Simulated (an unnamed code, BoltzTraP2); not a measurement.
# KCuBr2 (invented, CuAu-ordered zincblende type): band edges, effective masses and transport, part 2 of 3

Aim: where do the bands of KCuBr2 (invented, CuAu-ordered zincblende type) have their extrema, how heavy are electrons and holes, and what Seebeck coefficient follows?

unnamed code; DFT PBEsol, scalar-relativistic, plane waves, PAW.

So far, gap on the ground-state mesh (eV): step 2 (a first look on a coarse mesh) 1.10; step 3 (relaxing cell and atoms) 1.26; step 4 (relaxing cell and atoms, k-mesh 6×6×4, smearing width 0.02 eV) 1.25. The relaxed cell has a = 4.324, c = 6.797 Å (conventional setting).

### Step 5. Tight relaxation

The runs that follow take small differences, which need a base closer to rest than an ordinary relaxation gives.

input.yaml reads:

```yaml
crystal:
  lattice:
    - [4.3243106057, 0.0, 0.0]
    - [0.0, 4.3243106057, 0.0]
    - [0.0, 0.0, 6.7970627672]
  atoms:
    - { symbol: K, position: [0.0, 0.0, 0.0] }
    - { symbol: Cu, position: [0.5, 0.5, 0.5] }
    - { symbol: Br, position: [0.0, 0.5, 0.3265512753] }
    - { symbol: Br, position: [0.5, 0.0, 0.6734487247] }
kpoints:
  mp_grid: { grid: [6, 6, 4] }
hamiltonian:
  xc: pbesol
scf:
  occupations: { method: fixed }
output:
  forces: true
  stress: true
  eigenvalues: true
  write_density: true
  write_potential: true
  elf: true
  volumetric_format: npy
relax:
  adjacent_minimum: "off"
  f_tol: 0.001
  max_steps: 60
  cell: { stress_tol: 0.01 }
```

Started as:

```console
$ dft run input.yaml --threads 2 --pin off --max-ram 5120MiB --backend cpu --events-out ev --progress --plain --runs-dir out
```

Numbers of over 12 decimals in the logs are rounded to 6 here.

What it wrote:

```text
[...]
Crystal: 4 atoms, lattice volume = 127.103 Å³
Basis set: ecut = 420 eV, 2503 PW (Γ), exchange–correlation on 60×60×96 points (8 copies of the dense FFT grid, shifted against one another)
Bands: 26, of which v1, the nominal top of the filled ones, is band 21 counted from 1 (20 counted from 0)
Symmetry: 8 space group operations
[...]
k-points: 30 of 144 (time reversal used)
[...]
SCF iter   1: F=—  HF=-13581.193576 eV  |F-HF|=—  |Δ(HF+E_count)|=         —  Δρ=4.27e-3  dr2=1.62e-2  ethr=1.77e-3  ⟨swp⟩=5.5  Hψ=3126  notcnv=0  defer=83
[...]
SCF iter   7: F=-13581.190074 eV  HF=-13581.190074 eV  |F-HF|=2.19e-7  |Δ(HF+E_count)|=   3.96e-6  Δρ=4.96e-6  dr2=6.95e-8  ethr=2.38e-10  ⟨swp⟩=15.8  Hψ=7625  notcnv=0
SCF 1 converged in 7 iterations: F = -13581.190074 eV  dr2 = 6.95e-8
[...]
relax step   1: F+E_penalty+E_count = -13581.19007391 eV  Δ(F+E_penalty+E_count) = +0.000e0 eV  max|allowed force component| = 1.689e-4 eV/Å  Δτ_max = 0.0000 Å  P = +0.003 GPa  Ω = 127.103 Å³  (7 SCF iters, dr2 threshold 1.00e-7 eV, accepted)
[...]
SCF iter   8: F=-13581.190074 eV  HF=-13581.190074 eV  |F-HF|=0.00e0  |Δ(HF+E_count)|=  3.64e-12  Δρ=2.01e-8  dr2=4.40e-13  ethr=1.00e-12  ⟨swp⟩=13.5  Hψ=4993  notcnv=0
SCF 2 converged in 8 iterations: F = -13581.190074 eV  dr2 = 4.40e-13
relax step   2: F+E_penalty+E_count = -13581.19007397 eV  Δ(F+E_penalty+E_count) = -5.200e-8 eV  max|allowed force component| = 1.567e-4 eV/Å  Δτ_max = 0.0000 Å  P = +0.003 GPa  Ω = 127.103 Å³  stress off target by 3.76e-3 GPa  SCF on the basis re-selected at this cell (its energy is not comparable with the rows above)  (8 SCF iters)
basis re-selected at this cell: Δ(F+E_penalty+E_count) = -5.200e-8 eV, ΔP = +0.000 GPa vs the last step (what re-selecting the basis moved, of the pressure what is left beyond the Pulay correction that the steps carried, after the strain that the cell walked since its last selection, with what the two solves' SCF thresholds leave and, on support functions, any second-order correction that the steps lacked; it is no m [...]
SCF converged after 8 iterations
Free energy (F): -13581.190074 eV
[...]
Internal energy: -13581.190074 eV  (E = F + TS)
E sigma→0 (E₀):  -13581.190074 eV
Fermi energy:    3.854492 eV
[...]
--- Forces (eV/Å), atoms counted from 1 ---
  atom   1  K      0.00000000     0.00000000     0.00000000
  atom   2  Cu    -0.00000000     0.00000000     0.00000000
  atom   3  Br     0.00000000     0.00000000    -0.00015666
  atom   4  Br    -0.00000000     0.00000000     0.00015666
  max |Σ_I F_I| component: 9.54e-18 eV/Å
--- Stress (GPa, compression-positive) ---
        0.002882       0.000000       0.000000
        0.000000       0.002882       0.000000
        0.000000       0.000000       0.003761
  P = ⅓ Tr σ = 0.0032 GPa (0.032 kbar)
--- Band table (eV; the first three rows and the last of 30) ---
  k-point 0: bands = [... 17 lower, 2.9857, 3.8173, 3.8173, 3.8474, 5.1042, 7.0356, 8.5297, 8.9159, ... 1 higher]
  k-point 1: bands = [... 17 lower, 2.9772, 3.7446, 3.8305, 3.8305, 5.6070, 7.1767, 8.3613, 8.8142, ... 1 higher]
  k-point 2: bands = [... 17 lower, 2.9692, 3.6794, 3.8438, 3.8438, 6.4245, 6.8811, 8.1929, 8.9591, ... 1 higher]
  k-point 29: bands = [... 17 lower, 2.8109, 2.8109, 3.2254, 3.3761, 8.1836, 8.1836, 8.2945, 9.5987, ... 1 higher]
--- Relaxed structure (1 steps of the walk, 1 accepted, 1 SCFs on fresh bases) ---
[...]
cell:  # Å, volume = 127.1028 Å³
    - [4.3243106057, 0.0, 0.0]
    - [0.0, 4.3243106057, 0.0]
    - [0.0, 0.0, 6.7970627672]
  atoms:
    - { symbol: K, position: [0.0, 0.0, 0.0] }
    - { symbol: Cu, position: [0.5, 0.5, 0.500000] }
    - { symbol: Br, position: [0.0, 0.5, 0.3265512753] }
    - { symbol: Br, position: [0.5, 0.0, 0.673449] }
```

The job ended after 10 s (2 threads of Arm Neoverse V2, shared host; peak memory 0.4 GiB; 20 s of CPU time).

Little changed from the start: no atom moved by 0.005 Å and no cell edge by 0.1 %.

Electrostatic potential energy in the ac plane at fractional y = 0.000, with atoms of K and Br within 0.2 Å of it. With pseudopotentials it is smooth inside the atoms' cores, unlike the true potential.

Ten even steps from '0' (-59 eV) to '9' (9 eV), each cell a mean:
```
22589999998742
34789999999864
77899999999987
89999988899998
99998743589999
99997300058999
99996100028999
99997100038999
99998400168999
99999865689999
99999998999999
99999999999999
99999999999999
99999999999999
99999999999999
99999999999999
99999999999999
99999999999999
78899999999988
56789999999875
23589999998742
12479999998732
```
Columns run along a (4.3 Å; values clipped at the 3rd and 97th percentile), rows up along c (6.8 Å). Atoms in or near the plane, at fractional coordinates: K at (0.00, 0.00), Br at (0.50, 0.67).

Valence density in the ac plane at fractional y = 0.000, with atoms of K and Br within 0.2 Å of it. It is the smooth field of the valence electrons, not physical close to the nuclei.

Ten even steps from '0' (0.0 e/Å³) to '9' (4.2 e/Å³), each cell a mean:
```
97310000000158
64200000000035
11000000000001
00000011100000
00001122210000
00001222221000
00001210121000
00001210221000
00001222221000
00000112110000
00000001000000
00000000000000
00000000000000
00000000000000
00000000000000
00000000000000
00000000000000
00000000000000
10000000000001
43100000000023
97300000000148
98410000000269
```
Columns run along a (4.3 Å), rows up along c (6.8 Å). Atoms in or near the plane, at fractional coordinates: K at (0.00, 0.00), Br at (0.50, 0.67).

ELF in the ac plane at fractional y = 0.000, with atoms of K and Br within 0.2 Å of it. It is the smooth field of the valence electrons, not physical close to the nuclei.

Ten even steps from '_' (0.00) to '@' (0.90), each cell a mean:
```
%%@@@@**..__..::..__--%%@@%%
@@@@%%--__..==++--....++@@@@
%%##--..::**%%%%##==....++%%
--::__::**%%@@@@@@%%==....::
____::**@@@@@@@@@@@@%%==..__
__..++%%@@%%==--**@@@@##--__
__..**@@@@**____::%%@@%%==__
__..**@@@@##..__::@@@@%%==__
__..++%%@@@@**==##@@@@##--__
____::**%%@@@@@@@@@@##++..__
______--**##%%%%%%##++::____
________::==++++==--..______
__________..::::....________
____________________________
____________________________
____________________________
____________________________
....______________________..
##**==::______________::++##
@@@@%%++..__________::**@@@@
%%@@@@##--__________==%%@@@@
**%%@@%%::__________==@@@@%%
```
Columns run along a (4.3 Å), rows up along c (6.8 Å). Atoms in or near the plane, at fractional coordinates: K at (0.00, 0.00), Br at (0.50, 0.67).

### Step 6. Bands over the whole zone

Transport needs the bands over the whole zone. They are solved at fixed density on 14×14×10 points, with empty bands.

input.yaml, the sections that differ from step 5:

```yaml
kpoints:
  mp_grid: { grid: [6, 6, 4] }
  band_path:
    path:
      - [[0.0, 0.0, 0.0], [0.0, 0.5, 0.0], [0.5, 0.5, 0.0], [0.0, 0.0, 0.0], [0.0, 0.0, 0.5], [0.0, 0.5, 0.5], [0.5, 0.5, 0.5], [0.0, 0.0, 0.5]]
      - [[0.0, 0.5, 0.0], [0.0, 0.5, 0.5]]
      - [[0.5, 0.5, 0.0], [0.5, 0.5, 0.5]]
    npoints: 8
scf:
  occupations: { method: gaussian, width: 0.01 }
  n_extra_bands: 10
output:
  eigenvalues: true
  boltztrap: { nscf_kmesh: [14, 14, 10] }
checkpoint:
  read: start.run
  write: ck
  compress: false
  write_wavefunctions: false
  write_every: 100000
# crystal, hamiltonian: as in step 5
# relax: removed
```

What it wrote:

```text
Warning: checkpoint.read: basis.xc_grid differs: saved 2, current 1 (points along each axis for each point of the dense box; where the key is left out runs that use forces, runs that use the stress, dielectric runs by a finite field, finite-displacement phonons, runs of phonons.displacement_patterns under a GGA or a meta-GGA, phonons by method: dfpt, dielectric runs by the response, runs on support functions, runs on [...]
[...]
Crystal: 4 atoms, lattice volume = 127.103 Å³
Basis set: ecut = 420 eV, 2503 PW (Γ)
Bands: 31, of which v1, the nominal top of the filled ones, is band 21 counted from 1 (20 counted from 0)
Symmetry: 8 space group operations
[...]
k-points: 30 of 144 (time reversal used)
[...]
SCF iter   1: F=—  HF=-13581.190288 eV  |F-HF|=—  |Δ(HF+E_count)|=         —  Δρ=4.20e-6  dr2=2.42e-8  ethr=2.51e-7  ⟨swp⟩=3.9  Hψ=7912  notcnv=0
eigensolver tolerance schedule: the retry pair's looser diagonalisation over-reported the residual by 4357.34 of it (diagonalisation noise at 0.55 of the residual, at the tolerance the schedule requests for it); recorded, not acted on — ethr = c·dr2/N_el stays at c = 1.0e-1
[...]
SCF iter   2: F=—  HF=-13581.190280 eV  |F-HF|=—  |Δ(HF+E_count)|=   8.40e-6  Δρ=5.27e-6  dr2=2.11e-8  ethr=5.77e-11  ⟨swp⟩=5.8  Hψ=3672  notcnv=0
SCF iter   3: F=-13581.190280 eV  HF=-13581.190280 eV  |F-HF|=2.56e-8  |Δ(HF+E_count)|=   9.92e-9  Δρ=1.17e-6  dr2=4.17e-9  ethr=5.04e-11  ⟨swp⟩=1.0  Hψ=2455  notcnv=0
SCF 1 converged in 3 iterations: F = -13581.190280 eV  dr2 = 4.17e-9
[...]
NSCF: frozen V_eff on 75 k-points
[...]
SCF converged after 3 iterations
Free energy (F): -13581.190280 eV
[...]
Internal energy: -13581.190280 eV  (E = F + TS)
E sigma→0 (E₀):  -13581.190280 eV
Fermi energy:    4.479809 eV
[...]
--- Band table (eV; the first three rows and the last of 30) ---
  k-point 0: bands = [... 17 lower, 2.9858, 3.8174, 3.8174, 3.8475, 5.1049, 7.0367, 8.5300, 8.9158, ... 6 higher]
  k-point 1: bands = [... 17 lower, 2.9773, 3.7447, 3.8306, 3.8306, 5.6076, 7.1777, 8.3615, 8.8145, ... 6 higher]
  k-point 2: bands = [... 17 lower, 2.9693, 3.6795, 3.8439, 3.8439, 6.4249, 6.8821, 8.1928, 8.9605, ... 6 higher]
  k-point 29: bands = [... 17 lower, 2.8110, 2.8110, 3.2255, 3.3762, 8.1850, 8.1850, 8.2945, 9.5987, ... 6 higher]
```

Wall time 36 s (2 threads); peak memory 0.63 GiB.

This step gave:

```
free energy     : -13581.1903 eV
energy per atom : -3395.2976 eV
```

Electronic bands along the path, in eV, zero at the Fermi level of the run; v1 is the highest filled band, c1 the lowest empty one:

| point | v4 | v3 | v2 | v1 | c1 | c2 | c3 | c4 |
| --- | --- | --- | --- | --- | --- | --- | --- | --- |
| Γ | -1.49 | -0.66 | -0.66 | -0.63 | 0.62 | 2.56 | 4.05 | 4.44 |
| halfway | -1.48 | -1.15 | -0.75 | -0.67 | 1.64 | 3.22 | 4.25 | 4.92 |
| X | -1.40 | -1.24 | -0.91 | -0.75 | 2.65 | 3.62 | 3.78 | 5.35 |
| halfway | -1.55 | -1.37 | -1.20 | -0.95 | 3.21 | 3.53 | 3.96 | 4.88 |
| M | -1.67 | -1.67 | -1.18 | -1.16 | 2.99 | 3.48 | 3.48 | 6.12 |
| halfway | -1.45 | -1.28 | -1.09 | -0.80 | 2.48 | 3.98 | 4.00 | 5.23 |
| Γ | -1.49 | -0.66 | -0.66 | -0.63 | 0.62 | 2.56 | 4.05 | 4.44 |
| halfway | -1.50 | -0.73 | -0.65 | -0.65 | 1.13 | 2.70 | 3.88 | 4.33 |
| Z | -1.51 | -0.80 | -0.64 | -0.64 | 1.95 | 2.40 | 3.71 | 4.48 |
| halfway | -1.47 | -1.13 | -0.73 | -0.67 | 2.14 | 3.08 | 4.23 | 4.74 |
| R | -1.39 | -1.23 | -0.90 | -0.72 | 2.10 | 3.90 | 4.64 | 4.90 |
| halfway | -1.56 | -1.38 | -1.15 | -0.97 | 3.30 | 4.06 | 4.28 | 4.83 |
| A | -1.67 | -1.67 | -1.25 | -1.10 | 3.71 | 3.71 | 3.81 | 5.12 |
| halfway | -1.44 | -1.29 | -1.03 | -0.81 | 2.97 | 3.60 | 4.30 | 4.90 |
| Z | -1.51 | -0.80 | -0.64 | -0.64 | 1.95 | 2.40 | 3.71 | 4.48 |
| jump to X | -1.40 | -1.24 | -0.91 | -0.75 | 2.65 | 3.62 | 3.78 | 5.35 |
| halfway | -1.40 | -1.24 | -0.91 | -0.73 | 2.33 | 3.76 | 4.21 | 5.05 |
| R | -1.39 | -1.23 | -0.90 | -0.72 | 2.10 | 3.90 | 4.64 | 4.90 |
| jump to M | -1.67 | -1.67 | -1.18 | -1.16 | 2.99 | 3.48 | 3.48 | 6.12 |
| halfway | -1.67 | -1.67 | -1.22 | -1.13 | 3.32 | 3.58 | 3.58 | 5.69 |
| A | -1.67 | -1.67 | -1.25 | -1.10 | 3.71 | 3.71 | 3.81 | 5.12 |

The path shows an indirect gap of 1.21 eV (valence top between M and Γ, conduction bottom at Γ). The least direct gap is 1.26 eV.

### Step 7. Locating the extrema

An extremum need not lie on a mesh point. Small steps around each candidate give slope and curvature, and a Newton step moves towards the true extremum.

input.yaml, the sections that differ from step 6:

```yaml
kpoints:
  mp_grid: { grid: [6, 6, 4] }
output:
  eigenvalues: true
  eigenstates:
    kpoints:
      - [0.071428571, 0.071428571, 0.0]
      - [0.103238713, 0.071428571, 0.0]
      - [0.071428571, 0.103238713, 0.0]
      - [0.071428571, 0.071428571, 0.05]
      - [0.093921738, 0.093921738, 0.0]
      - [0.093921738, 0.048935404, 0.0]
      - [0.093921738, 0.071428571, 0.035355339]
      - [0.093921738, 0.071428571, -0.035355339]
      - [0.071428571, 0.093921738, 0.035355339]
      - [0.071428571, 0.093921738, -0.035355339]
      - [0.03961843, 0.071428571, 0.0]
      - [0.071428571, 0.03961843, 0.0]
      - [0.071428571, 0.071428571, -0.05]
      - [0.048935404, 0.048935404, 0.0]
      - [0.048935404, 0.093921738, 0.0]
      - [0.048935404, 0.071428571, -0.035355339]
      - [0.048935404, 0.071428571, 0.035355339]
      - [0.071428571, 0.048935404, -0.035355339]
      - [0.071428571, 0.048935404, 0.035355339]
# crystal, hamiltonian, scf, checkpoint: as in step 6
```

What it wrote:

```text
[...]
Crystal: 4 atoms, lattice volume = 127.103 Å³
Basis set: ecut = 420 eV, 2503 PW (Γ)
Bands: 31, of which v1, the nominal top of the filled ones, is band 21 counted from 1 (20 counted from 0)
Symmetry: 8 space group operations
[...]
k-points: 30 of 144 (time reversal used)
[...]
SCF iter   3: F=-13581.190280 eV  HF=-13581.190280 eV  |F-HF|=2.56e-8  |Δ(HF+E_count)|=   9.92e-9  Δρ=1.17e-6  dr2=4.17e-9  ethr=5.04e-11  ⟨swp⟩=1.0  Hψ=2455  notcnv=0
SCF 1 converged in 3 iterations: F = -13581.190280 eV  dr2 = 4.17e-9
[...]
SCF converged after 3 iterations
Free energy (F): -13581.190280 eV
[...]
Internal energy: -13581.190280 eV  (E = F + TS)
E sigma→0 (E₀):  -13581.190280 eV
Fermi energy:    4.479809 eV
[...]
--- Band table (eV; the first three rows and the last of 30) ---
  k-point 0: bands = [... 17 lower, 2.9858, 3.8174, 3.8174, 3.8475, 5.1049, 7.0367, 8.5300, 8.9158, ... 6 higher]
  k-point 1: bands = [... 17 lower, 2.9773, 3.7447, 3.8306, 3.8306, 5.6076, 7.1777, 8.3615, 8.8145, ... 6 higher]
  k-point 2: bands = [... 17 lower, 2.9693, 3.6795, 3.8439, 3.8439, 6.4249, 6.8821, 8.1928, 8.9605, ... 6 higher]
  k-point 29: bands = [... 17 lower, 2.8110, 2.8110, 3.2255, 3.3762, 8.1850, 8.1850, 8.2945, 9.5987, ... 6 higher]
```

Elapsed: 6.8 s, on 2 threads; peak memory 0.38 GiB.

### Step 8. Search between mesh points

input.yaml, the sections that differ from step 7:

```yaml
output:
  eigenvalues: true
  eigenstates:
    kpoints:
      - [0.081058373, 0.081058373, 0.0]
      - [0.091661754, 0.081058373, 0.0]
      - [0.081058373, 0.091661754, 0.0]
      - [0.081058373, 0.081058373, 0.016666667]
      - [0.088556096, 0.088556096, 0.0]
      - [0.088556096, 0.073560651, 0.0]
      - [0.088556096, 0.081058373, 0.011785113]
      - [0.088556096, 0.081058373, -0.011785113]
      - [0.081058373, 0.088556096, 0.011785113]
      - [0.081058373, 0.088556096, -0.011785113]
      - [0.070454993, 0.081058373, 0.0]
      - [0.081058373, 0.070454993, 0.0]
      - [0.081058373, 0.081058373, -0.016666667]
      - [0.073560651, 0.073560651, 0.0]
      - [0.073560651, 0.088556096, 0.0]
      - [0.073560651, 0.081058373, -0.011785113]
      - [0.073560651, 0.081058373, 0.011785113]
      - [0.081058373, 0.073560651, -0.011785113]
      - [0.081058373, 0.073560651, 0.011785113]
# crystal, kpoints, hamiltonian, scf, checkpoint: as in step 7
```

What it wrote:

```text
[...]
Crystal: 4 atoms, lattice volume = 127.103 Å³
Basis set: ecut = 420 eV, 2503 PW (Γ)
Bands: 31, of which v1, the nominal top of the filled ones, is band 21 counted from 1 (20 counted from 0)
Symmetry: 8 space group operations
[...]
k-points: 30 of 144 (time reversal used)
[...]
--- Band table (eV; the first three rows and the last of 30) ---
  k-point 0: bands = [... 17 lower, 2.9858, 3.8174, 3.8174, 3.8475, 5.1049, 7.0367, 8.5300, 8.9158, ... 6 higher]
  k-point 1: bands = [... 17 lower, 2.9773, 3.7447, 3.8306, 3.8306, 5.6076, 7.1777, 8.3615, 8.8145, ... 6 higher]
  k-point 2: bands = [... 17 lower, 2.9693, 3.6795, 3.8439, 3.8439, 6.4249, 6.8821, 8.1928, 8.9605, ... 6 higher]
  k-point 29: bands = [... 17 lower, 2.8110, 2.8110, 3.2255, 3.3762, 8.1850, 8.1850, 8.2945, 9.5987, ... 6 higher]
[key lines of the parts left out:]
SCF converged after 3 iterations
Free energy (F): -13581.190280 eV
Fermi energy:    4.479809 eV
```

Wall time 6.8 s (2 threads); peak memory 0.38 GiB; 13 s of CPU time.

### Step 9. Effective masses

The curvature is taken from levels at small steps around each extremum, in 13 directions and at two step lengths.

input.yaml, the sections that differ from step 8:

```yaml
output:
  eigenvalues: true
  eigenstates:
    kpoints:
      - [0.0, 0.0, 0.0]
      - [0.005505883, 0.0, 0.0]
      - [0.0, 0.005505883, 0.0]
      - [0.0, 0.0, 0.008654289]
      - [0.003893247, 0.003893247, 0.0]
      - [0.003893247, -0.003893247, 0.0]
      - [0.003893247, 0.0, 0.006119507]
      - [0.003893247, 0.0, -0.006119507]
      [... 151 more points cut here ...]
# crystal, kpoints, hamiltonian, scf, checkpoint: as in step 8
```

What it wrote:

```text
[...]
Crystal: 4 atoms, lattice volume = 127.103 Å³
Basis set: ecut = 420 eV, 2503 PW (Γ)
Bands: 31, of which v1, the nominal top of the filled ones, is band 21 counted from 1 (20 counted from 0)
Symmetry: 8 space group operations
[...]
k-points: 30 of 144 (time reversal used)
[...]
SCF iter   3: F=-13581.190280 eV  HF=-13581.190280 eV  |F-HF|=2.56e-8  |Δ(HF+E_count)|=   9.92e-9  Δρ=1.17e-6  dr2=4.17e-9  ethr=5.04e-11  ⟨swp⟩=1.0  Hψ=2455  notcnv=0
SCF 1 converged in 3 iterations: F = -13581.190280 eV  dr2 = 4.17e-9
[...]
SCF converged after 3 iterations
Free energy (F): -13581.190280 eV
[...]
Internal energy: -13581.190280 eV  (E = F + TS)
E sigma→0 (E₀):  -13581.190280 eV
Fermi energy:    4.479809 eV
[...]
--- Band table (eV; the first three rows and the last of 30) ---
  k-point 0: bands = [... 17 lower, 2.9858, 3.8174, 3.8174, 3.8475, 5.1049, 7.0367, 8.5300, 8.9158, ... 6 higher]
  k-point 1: bands = [... 17 lower, 2.9773, 3.7447, 3.8306, 3.8306, 5.6076, 7.1777, 8.3615, 8.8145, ... 6 higher]
  k-point 2: bands = [... 17 lower, 2.9693, 3.6795, 3.8439, 3.8439, 6.4249, 6.8821, 8.1928, 8.9605, ... 6 higher]
  k-point 29: bands = [... 17 lower, 2.8110, 2.8110, 3.2255, 3.3762, 8.1850, 8.1850, 8.2945, 9.5987, ... 6 higher]
```

It took 25 s on 2 threads; peak memory 0.55 GiB; 50 s of CPU time.

Numbers from this step:

| Item | Value |
| --- | --- |
| gap | 1.209 eV |
| least direct gap at the extrema | 1.257 eV |

Principal masses from central differences at 0.008 and 0.03 1/Å; none where several bands meet, where no mass tensor could be fitted or where the gap at the point is too small for a parabola. Band extrema:

| band | point | k1 | k2 | k3 | valleys in the zone | degeneracy | E - E_VBM (eV) | direct gap there (eV) | m1 (m_e) | m2 (m_e) | m3 (m_e) | DOS mass of one valley (m_e) | conductivity mass (m_e) | non-parabolicity (1/eV) |
| --- | --- | --- | --- | --- | --- | --- | --- | --- | --- | --- | --- | --- | --- | --- |
| conduction | Γ | 0 | 0 | 0 | 1 | 1 | 1.209 | 1.257 | 0.305 | 0.305 | 0.342 | 0.317 | 0.316 | - |
| valence | Γ-M 0.16 | 0.0807 | 0.0807 | 0 | 4 | 1 | 0 | 1.518 | 1.72 | 1.81 | 4.05 | 2.33 | 2.17 | - |
| valence | A | -0.5 | -0.5 | -0.5 | 1 | 1 | -0.5202 | 4.809 | 6.25 | 9.74 | 9.74 | 8.4 | 8.21 | - |

Cartesian directions of the cell. Directional masses, by row:

| band | point | branch from the edge | offset from the edge (eV) | m along 100 (m_e) | m along 010 (m_e) | m along 001 (m_e) | m along 110 (m_e) | m along 101 (m_e) | m along 011 (m_e) | m along 111 (m_e) |
| --- | --- | --- | --- | --- | --- | --- | --- | --- | --- | --- |
| conduction | Γ | 1 | 0 | 0.305 | 0.305 | 0.342 | 0.305 | 0.322 | 0.322 | 0.316 |
| valence | Γ-M 0.16 | 1 | 0 | 1.77 | 1.77 | 4.07 | 1.72 | 2.46 | 2.46 | 2.12 |
| valence | A | 1 | 0 | 9.73 | 9.73 | 6.26 | 9.76 | 7.61 | 7.61 | 8.21 |

Band alignment, in eV, zero at the valence-band maximum:

|  | energy (eV) |
| --- | --- |
| conduction Γ | 1.21 |
| valence Γ-M 0.16 | 0.00 |
| valence A | -0.52 |

The refined gap is 1.209 eV, 41 meV under the value on the ground-state mesh, which misses an extremum.

(Part 2 of 3 ends here.)

[Launcher and loader lines and one remark on files are left out of these logs.]

[Logs are printed without paths, hosts, clocks, repeated set-up lines and the standing remarks that a program may print on its own settings, such as how far it seeks lower states.]

[Hosts, paths, dates, database ids (printed as entryN), source tags and the programs' standing remarks are cut or masked in the printed files.]
